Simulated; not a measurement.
# What ZrPbO3 in Imma, a phase reached by a soft mode distorts into, part 2 of 3

Wanted: the energy along a soft mode of ZrPbO3 in Imma, a phase reached by a soft mode and the structure at the end.

DFT PBEsol, scalar-relativistic, plane waves, PAW; PAW set soft_1.

So far. Step 4 (The mode frozen in, largest atomic shift 0.22 Å): The run ends at a pressure of 0.38 GPa, with forces up to 0.12 eV/Å.

The structure was built from a prototype and need not be the compound's stable phase.

### Step 5. Energy along the mode, all amplitudes (two of the runs are shown above)

An imaginary frequency means negative curvature, so the energy should fall and then rise again as anharmonic terms take over.

This step gave:

- depth at the lowest point sampled: 1.883 meV/atom
- largest atomic shift at that point: 0.22 Å

Table of energy from the parent by largest atomic shift:

```tsv
largest atomic shift (Å)	energy from the parent (meV/atom)
0.000	0
0.040	-0.093
0.080	-0.361
0.140	-0.999
0.220	-1.88
0.320	-1.57
0.450	6.53
```

Displacement at unit largest shift by atom:

```tsv
atom	x (Å)	y (Å)	z (Å)	size
Pb1	0.27	0.00	0.00	0.27
Pb2	0.27	0.00	0.00	0.27
Zr3	-0.22	0.00	0.00	0.22
Zr4	-0.22	0.00	0.00	0.22
O5	-1.00	0.00	0.00	1.00
O6	-1.00	0.00	0.00	1.00
O7	-0.60	0.00	0.12	0.61
O8	-0.60	0.00	0.12	0.61
O9	-0.60	0.00	-0.12	0.61
O10	-0.60	0.00	-0.12	0.61
```

The lowest of the steps tried is at 0.22 Å, 1.88 meV/atom below the parent; the bottom of the well need not coincide with a step.

### Step 6. Relaxing from the distorted cell

Starting from the lowest point found, all atoms and the cell are let go, so that strain and other modes of the same symmetry can join in.

Input file input.yaml:

```yaml
crystal:
  lattice:
    - [-2.9128207747, 4.0785880004, 2.9351040505]
    - [2.9128207747, -4.0785880004, 2.9351040505]
    - [2.9128207747, 4.0785880004, -2.9351040505]
  atoms:
    - { symbol: Pb, position: [0.767794818, 0.0278484604, 0.7600536424] }
    - { symbol: Pb, position: [0.232205182, 0.9922588244, 0.2600536424] }
    - { symbol: Zr, position: [0.5, 0.4917378202, -0.0082621798] }
    - { symbol: Zr, position: [0.0, 0.4917378202, 0.4917378202] }
    - { symbol: O, position: [0.6725361005, 0.3847720194, 0.2122359189] }
    - { symbol: O, position: [0.3274638995, 0.5396998184, 0.7122359189] }
    - { symbol: O, position: [0.8003995951, -0.0182243979, 0.2732939968] }
    - { symbol: O, position: [0.2084816053, -0.0182243979, 0.681376007] }
    - { symbol: O, position: [0.1996004049, 0.4728944017, 0.181376007] }
    - { symbol: O, position: [0.7915183947, 0.4728944017, 0.7732939968] }
kpoints:
  mp_grid: { grid: [8, 8, 8] }
hamiltonian:
  xc: pbesol
  pseudopotentials: { kind: paw, paw: { folder: soft_1 }, xc_functional: pbe }
scf:
  occupations: { method: fixed }
output:
  forces: true
  stress: true
  eigenvalues: true
relax:
  adjacent_minimum: "off"
  f_tol: 0.002
  max_steps: 120
  cell: { stress_tol: 0.03 }
```

Started as:

```
dft run input.yaml --threads 8 --pin off --max-ram 16384MiB --backend cpu --events-out ev --progress --plain --runs-dir out
```

Numbers of over 12 decimals in the logs are rounded to 6 here.

Log:

```text
[...]
Crystal: 10 atoms, lattice volume = 139.478 Å³
Basis set: ecut = 420 eV, 2725 PW (Γ), exchange–correlation on 80×80×80 points (8 copies of the dense FFT grid, shifted against one another)
Bands: 54, of which v1, the nominal top of the filled ones, is band 44 counted from 1 (43 counted from 0)
Symmetry: 4 space group operations
[...]
k-points: 95 of 512 (time reversal used)
[...]
SCF iter   1: F=—  HF=-35148.451518 eV  |F-HF|=—  |Δ(HF+E_count)|=         —  Δρ=5.12e-2  dr2=5.86e0  ethr=3.10e-3  ⟨swp⟩=5.0  Hψ=16756  notcnv=0  defer=669
[...]
SCF iter   9: F=-35146.625441 eV  HF=-35146.625441 eV  |F-HF|=9.60e-10  |Δ(HF+E_count)|=   1.50e-7  Δρ=3.31e-6  dr2=1.90e-8  ethr=1.14e-10  ⟨swp⟩=13.3  Hψ=30428  notcnv=0
SCF 1 converged in 9 iterations: F = -35146.625441 eV  dr2 = 1.90e-8
[...]
relax step   1: F+E_penalty+E_count = -35146.62544089 eV  Δ(F+E_penalty+E_count) = +0.000e0 eV  max|allowed force component| = 9.982e-2 eV/Å  Δτ_max = 0.0000 Å  P = +0.383 GPa  Ω = 139.478 Å³  (9 SCF iters, dr2 threshold 1.00e-7 eV, accepted)
Crystal: 10 atoms, lattice volume = 140.535 Å³
[...]
iter 1 solved again at ethr=7.47e-6 eV; its pass at ethr=3.10e-3 eV (dr2=6.57e-3 eV) is discarded
[...]
SCF iter   6: F=-35146.635498 eV  HF=-35146.635498 eV  |F-HF|=3.44e-7  |Δ(HF+E_count)|=   1.09e-6  Δρ=2.63e-5  dr2=9.59e-7  ethr=1.14e-9  ⟨swp⟩=12.2  Hψ=35371  notcnv=0
SCF 2 converged in 6 iterations: F = -35146.635498 eV  dr2 = 9.59e-7
[...]
relax step   2: F+E_penalty+E_count = -35146.63549769 eV  Δ(F+E_penalty+E_count) = -1.006e-2 eV  max|allowed force component| = 9.664e-2 eV/Å  Δτ_max = 0.0440 Å  P = -0.423 GPa  Ω = 140.535 Å³  energy of the carried Pulay correction = -2.154e-3 eV  (6 SCF iters, dr2 threshold 1.00e-6 eV, accepted)
Crystal: 10 atoms, lattice volume = 140.667 Å³
[...]
SCF iter   5: F=-35146.642392 eV  HF=-35146.642392 eV  |F-HF|=2.27e-8  |Δ(HF+E_count)|=   2.70e-7  Δρ=2.10e-5  dr2=4.17e-7  ethr=9.16e-10  ⟨swp⟩=13.2  Hψ=32132  notcnv=0
SCF 3 converged in 5 iterations: F = -35146.642392 eV  dr2 = 4.17e-7
relax step   3: F+E_penalty+E_count = -35146.64239155 eV  Δ(F+E_penalty+E_count) = -6.894e-3 eV  max|allowed force component| = 1.134e-1 eV/Å  Δτ_max = 0.0155 Å  P = -0.388 GPa  Ω = 140.667 Å³  energy of the carried Pulay correction = -2.421e-3 eV  (5 SCF iters, dr2 threshold 8.06e-7 eV, accepted)
[... from here on, the SCF cycles and remarks between the steps are left out ...]
relax step   4: F+E_penalty+E_count = -35146.65050353 eV  Δ(F+E_penalty+E_count) = -8.112e-3 eV  max|allowed force component| = 7.459e-2 eV/Å  Δτ_max = 0.0484 Å  P = -1.211 GPa  Ω = 141.945 Å³  energy of the carried Pulay correction = -5.000e-3 eV  (6 SCF iters, dr2 threshold 8.04e-7 eV, accepted)
relax step   5: F+E_penalty+E_count = -35146.58515843 eV  Δ(F+E_penalty+E_count) = +6.535e-2 eV  max|allowed force component| = 6.092e-1 eV/Å  Δτ_max = 0.1715 Å  P = +0.593 GPa  Ω = 143.117 Å³  energy of the carried Pulay correction = -7.346e-3 eV  (8 SCF iters, dr2 threshold 1.00e-6 eV, rejected (line search))
relax step   6: F+E_penalty+E_count = -35146.67297170 eV  Δ(F+E_penalty+E_count) = -2.247e-2 eV  max|allowed force component| = 5.564e-2 eV/Å  Δτ_max = 0.0858 Å  P = +0.498 GPa  Ω = 141.597 Å³  energy of the carried Pulay correction = -4.300e-3 eV  (11 SCF iters, accepted)
relax step   7: F+E_penalty+E_count = -35146.67367961 eV  Δ(F+E_penalty+E_count) = -7.079e-4 eV  max|allowed force component| = 7.680e-3 eV/Å  Δτ_max = 0.0080 Å  P = -0.013 GPa  Ω = 141.975 Å³  energy of the carried Pulay correction = -5.060e-3 eV  (5 SCF iters, dr2 threshold 1.00e-6 eV, accepted)
relax step   8: F+E_penalty+E_count = -35146.67339666 eV  Δ(F+E_penalty+E_count) = +2.830e-4 eV  max|allowed force component| = 3.569e-2 eV/Å  Δτ_max = 0.0080 Å  P = +0.050 GPa  Ω = 142.008 Å³  energy of the carried Pulay correction = -5.128e-3 eV  (6 SCF iters, dr2 threshold 3.08e-8 eV, rejected (line search))
relax step   9: F+E_penalty+E_count = -35146.67375696 eV  Δ(F+E_penalty+E_count) = -7.735e-5 eV  max|allowed force component| = 1.357e-3 eV/Å  Δτ_max = 0.0025 Å  P = +0.014 GPa  Ω = 141.977 Å³  energy of the carried Pulay correction = -5.064e-3 eV  (8 SCF iters, accepted)
relax step  10: F+E_penalty+E_count = -35146.67945740 eV  Δ(F+E_penalty+E_count) = -5.700e-3 eV  max|allowed force component| = 1.228e-3 eV/Å  Δτ_max = 0.0000 Å  P = +0.086 GPa  Ω = 141.977 Å³  stress off target by 1.14e-1 GPa  SCF on the basis re-selected at this cell (its energy is not comparable with the rows above)  (6 SCF iters)
relax step  11: F+E_penalty+E_count = -35146.67924188 eV  Δ(F+E_penalty+E_count) = +2.155e-4 eV  max|allowed force component| = 2.955e-3 eV/Å  Δτ_max = 0.0029 Å  P = +0.008 GPa  Ω = 142.102 Å³  energy of the carried Pulay correction = -2.499e-4 eV  (6 SCF iters, dr2 threshold 3.22e-8 eV, accepted)
relax step  12: F+E_penalty+E_count = -35146.67925008 eV  Δ(F+E_penalty+E_count) = -8.203e-6 eV  max|allowed force component| = 2.817e-3 eV/Å  Δτ_max = 0.0015 Å  P = -0.015 GPa  Ω = 142.098 Å³  energy of the carried Pulay correction = -2.427e-4 eV  (7 SCF iters, dr2 threshold 5.46e-10 eV, accepted)
relax step  13: F+E_penalty+E_count = -35146.67926490 eV  Δ(F+E_penalty+E_count) = -1.481e-5 eV  max|allowed force component| = 1.894e-4 eV/Å  Δτ_max = 0.0004 Å  P = -0.000 GPa  Ω = 142.092 Å³  energy of the carried Pulay correction = -2.307e-4 eV  (5 SCF iters, dr2 threshold 4.96e-10 eV, accepted)
[...]
SCF iter   4: F=-35146.679511 eV  HF=-35146.679511 eV  |F-HF|=0.00e0  |Δ(HF+E_count)|=   1.61e-8  Δρ=1.12e-7  dr2=1.41e-11  ethr=1.00e-12  ⟨swp⟩=10.3  Hψ=30382  notcnv=0
SCF 14 converged in 4 iterations: F = -35146.679511 eV  dr2 = 1.41e-11
relax step  14: F+E_penalty+E_count = -35146.67951130 eV  Δ(F+E_penalty+E_count) = -2.464e-4 eV  max|allowed force component| = 1.909e-4 eV/Å  Δτ_max = 0.0000 Å  P = +0.001 GPa  Ω = 142.092 Å³  stress off target by 2.24e-3 GPa  SCF on the basis re-selected at this cell (its energy is not comparable with the rows above)  (4 SCF iters)
[...]
SCF converged after 4 iterations
Free energy (F): -35146.679511 eV
[...]
Internal energy: -35146.679511 eV  (E = F + TS)
E sigma→0 (E₀):  -35146.679511 eV
Fermi energy:    9.915009 eV
[...]
--- Forces (eV/Å), atoms counted from 1 ---
  atom   1  Pb     0.00009562     0.00000000    -0.00019094
  atom   2  Pb     0.00009562     0.00000000     0.00019094
  atom   3  Zr    -0.00009440     0.00000000     0.00000000
  atom   4  Zr    -0.00009440     0.00000000     0.00000000
  atom   5  O      0.00000416     0.00000000     0.00007268
  atom   6  O      0.00000416     0.00000000    -0.00007268
  atom   7  O     -0.00000291     0.00003636     0.00000739
  atom   8  O     -0.00000291    -0.00003636     0.00000739
  atom   9  O     -0.00000291    -0.00003636    -0.00000739
  atom  10  O     -0.00000291     0.00003636    -0.00000739
  max |Σ_I F_I| component: 8.79e-7 eV/Å
--- Stress (GPa, compression-positive) ---
        0.002242      -0.000000      -0.000000
       -0.000000       0.001199      -0.000000
       -0.000000      -0.000000      -0.000239
  P = ⅓ Tr σ = 0.0011 GPa (0.011 kbar)
--- Band table (eV; the first three rows and the last of 95) ---
  k-point 0: bands = [... 40 lower, 9.0054, 9.1874, 9.3666, 9.4070, 13.2873, 13.5627, 13.7403, 15.7794, ... 6 higher]
  k-point 1: bands = [... 40 lower, 8.9398, 9.1505, 9.3103, 9.4075, 13.4299, 13.6426, 13.7844, 15.3291, ... 6 higher]
  k-point 2: bands = [... 40 lower, 8.9321, 9.0719, 9.1442, 9.4156, 13.7539, 13.7819, 13.9671, 14.4571, ... 6 higher]
  k-point 94: bands = [... 40 lower, 8.8421, 9.0168, 9.3162, 9.9150, 12.6251, 13.6955, 14.4553, 14.6133, ... 6 higher]
--- Relaxed structure (12 steps of the walk, 10 accepted, 2 SCFs on fresh bases) ---
  F+E_penalty+E_count = -35146.67951130 eV   max|allowed force component| = 1.909e-4 eV/Å   (the final SCF, on the basis selected at the relaxed cell)
  cell:  # Å, volume = 142.0922 Å³
    - [-2.952927, 4.090180, 2.941136]
    - [2.952927, -4.090180, 2.941136]
    - [2.952927, 4.090180, -2.941136]
  atoms:
    - { symbol: Pb, position: [0.758622, 0.048365, 0.789743] }
    - { symbol: Pb, position: [0.241378, 1.031120, 0.289743] }
    - { symbol: Zr, position: [0.500000, 0.496003, -0.00399733] }
    - { symbol: Zr, position: [0, 0.496003, 0.496003] }
    - { symbol: O, position: [0.691401, 0.390956, 0.199556] }
    - { symbol: O, position: [0.308599, 0.508155, 0.699556] }
    - { symbol: O, position: [0.794478, -0.022229, 0.250104] }
    - { symbol: O, position: [0.227667, -0.022229, 0.683293] }
    - { symbol: O, position: [0.205522, 0.455626, 0.183293] }
    - { symbol: O, position: [0.772333, 0.455626, 0.750104] }
```

Run time: 2.1 min. Hardware: 8 threads of Arm Neoverse V2, shared host; peak memory 1 GiB.

The steps of the relaxation:

```tsv
step	energy less that of the first step (eV)	largest force component (eV/Å)	pressure (GPa)	volume (Å³)
1	0.0000	0.0998	0.38	139.48
2	-0.0101	0.0966	-0.42	140.54
3	-0.0170	0.1134	-0.39	140.67
4	-0.0251	0.0746	-1.21	141.94
5	0.0403	0.6092	0.59	143.12
6	-0.0475	0.0556	0.50	141.60
7	-0.0482	0.0077	-0.01	141.97
8	-0.0480	0.0357	0.05	142.01
9	-0.0483	0.0014	0.01	141.98
10*	-0.0540	0.0012	0.09	141.98
11	-0.0538	0.0030	0.01	142.10
12	-0.0538	0.0028	-0.01	142.10
13	-0.0538	0.0002	0.00	142.09
14*	-0.0541	0.0002	0.00	142.09
```

Relaxation steps marked * repeat the geometry before them on a plane-wave basis chosen anew for their cell, so energy and pressure can jump there. Relaxation steps 5, 8 were tried and not accepted.

The run keeps the 4 symmetry operations that it works with, so distortions that break them were not tested.

```tsv
conventional cell, symmetrised	before	after	change
a (Å)	8.157	8.180	+0.3 %
b (Å)	5.870	5.882	+0.2 %
c (Å)	5.826	5.906	+1.4 %
volume (Å³/atom)	13.95	14.21	+1.9 %
```

The atoms that moved most (Å, as changes of fractional coordinates times the final cell):

```tsv
atom	dx	dy	dz	length
Pb1	0.175	0.000	-0.054	0.183
Pb2	0.175	0.000	0.054	0.183
O5	-0.075	0.000	0.111	0.134
O6	-0.075	0.000	-0.111	0.134
O7	-0.063	-0.103	0.039	0.127
O9	-0.063	0.103	-0.039	0.127
O10	-0.063	-0.103	-0.039	0.127
O8	-0.063	0.103	0.039	0.127
```

This step gave:

```
pressure          : 0.001068 GPa
gap on the k-mesh : 2.710 eV
volume per atom   : 14.21 Å³
```

The distorted start has space group Ima2; the relaxation ends in Ima2.

### Step 7. The new phase in its own primitive cell

The relaxed structure is symmetrised, reduced to its primitive cell and relaxed tightly, as its phonons need.

Input file input.yaml:

```yaml
crystal:
  lattice:
    - [-4.0901801574, 2.9411361106, 2.952927146]
    - [4.0901801574, -2.9411361106, 2.952927146]
    - [4.0901801574, 2.9411361106, -2.952927146]
  atoms:
    - { symbol: Pb, position: [0.0483647358, 0.7897425304, 0.7586222054] }
    - { symbol: Pb, position: [0.031120325, 0.2897425304, 0.2413777946] }
    - { symbol: Zr, position: [0.4960026709, 0.9960026709, 0.5] }
    - { symbol: Zr, position: [0.4960026709, 0.4960026709, 0.0] }
    - { symbol: O, position: [0.390956499, 0.1995555272, 0.6914009718] }
    - { symbol: O, position: [0.5081545554, 0.6995555272, 0.3085990282] }
    - { symbol: O, position: [0.9777710287, 0.2501037168, 0.7944780887] }
    - { symbol: O, position: [0.9777710287, 0.68329294, 0.2276673119] }
    - { symbol: O, position: [0.4556256281, 0.18329294, 0.2055219113] }
    - { symbol: O, position: [0.4556256281, 0.7501037168, 0.7723326881] }
kpoints:
  mp_grid: { grid: [6, 6, 6] }
hamiltonian:
  xc: pbesol
  pseudopotentials: { kind: paw, paw: { folder: soft_1 }, xc_functional: pbe }
scf:
  occupations: { method: fixed }
output:
  forces: true
  stress: true
  eigenvalues: true
relax:
  adjacent_minimum: "off"
  f_tol: 0.001
  max_steps: 60
  cell: { stress_tol: 0.01 }
```

Log:

```text
[...]
Crystal: 10 atoms, lattice volume = 142.092 Å³
Basis set: ecut = 420 eV, 2737 PW (Γ), exchange–correlation on 80×80×80 points (8 copies of the dense FFT grid, shifted against one another)
Bands: 54, of which v1, the nominal top of the filled ones, is band 44 counted from 1 (43 counted from 0)
Symmetry: 4 space group operations
[...]
k-points: 46 of 216 (time reversal used)
[...]
- { symbol: Zr, position: [0.4960026709, 0.4960026709, 0.0] }
    - { symbol: O, position: [0.390956, 0.199556, 0.6914009718] }
    - { symbol: O, position: [0.508155, 0.6995555272, 0.308599] }
    - { symbol: O, position: [0.977771, 0.250104, 0.794478] }
    - { symbol: O, position: [0.977771, 0.68329294, 0.2276673119] }
    - { symbol: O, position: [0.455626, 0.183293, 0.2055219113] }
    - { symbol: O, position: [0.455626, 0.7501037168, 0.7723326881] }
[key lines of the parts left out:]
SCF converged after 7 iterations
Free energy (F): -35146.679504 eV
Fermi energy:    9.915014 eV
P = ⅓ Tr σ = 0.0011 GPa (0.011 kbar)
```

The job ended after 10 s (8 threads; peak memory 0.76 GiB; 79 s of CPU time).

Little changed from the start: no atom moved by 0.005 Å and no cell edge by 0.1 %.

Numbers from this step:

```yaml
pressure: 0.001105 GPa
direct_gap_on_mesh: 2.710 eV
```

The largest force component left is 0.20 meV/Å and the pressure is 0.001 GPa, within the tolerances set. The cell now holds 14.21 Å³/atom.

(Part 2 of 3 ends here.)

[Logs are printed without paths, hosts, clocks, repeated set-up lines and the standing remarks that a program may print on its own settings, such as how far it seeks lower states.]

[Hosts, paths, dates, database ids (printed as entryN), source tags and the programs' standing remarks are cut or masked in the printed files.]
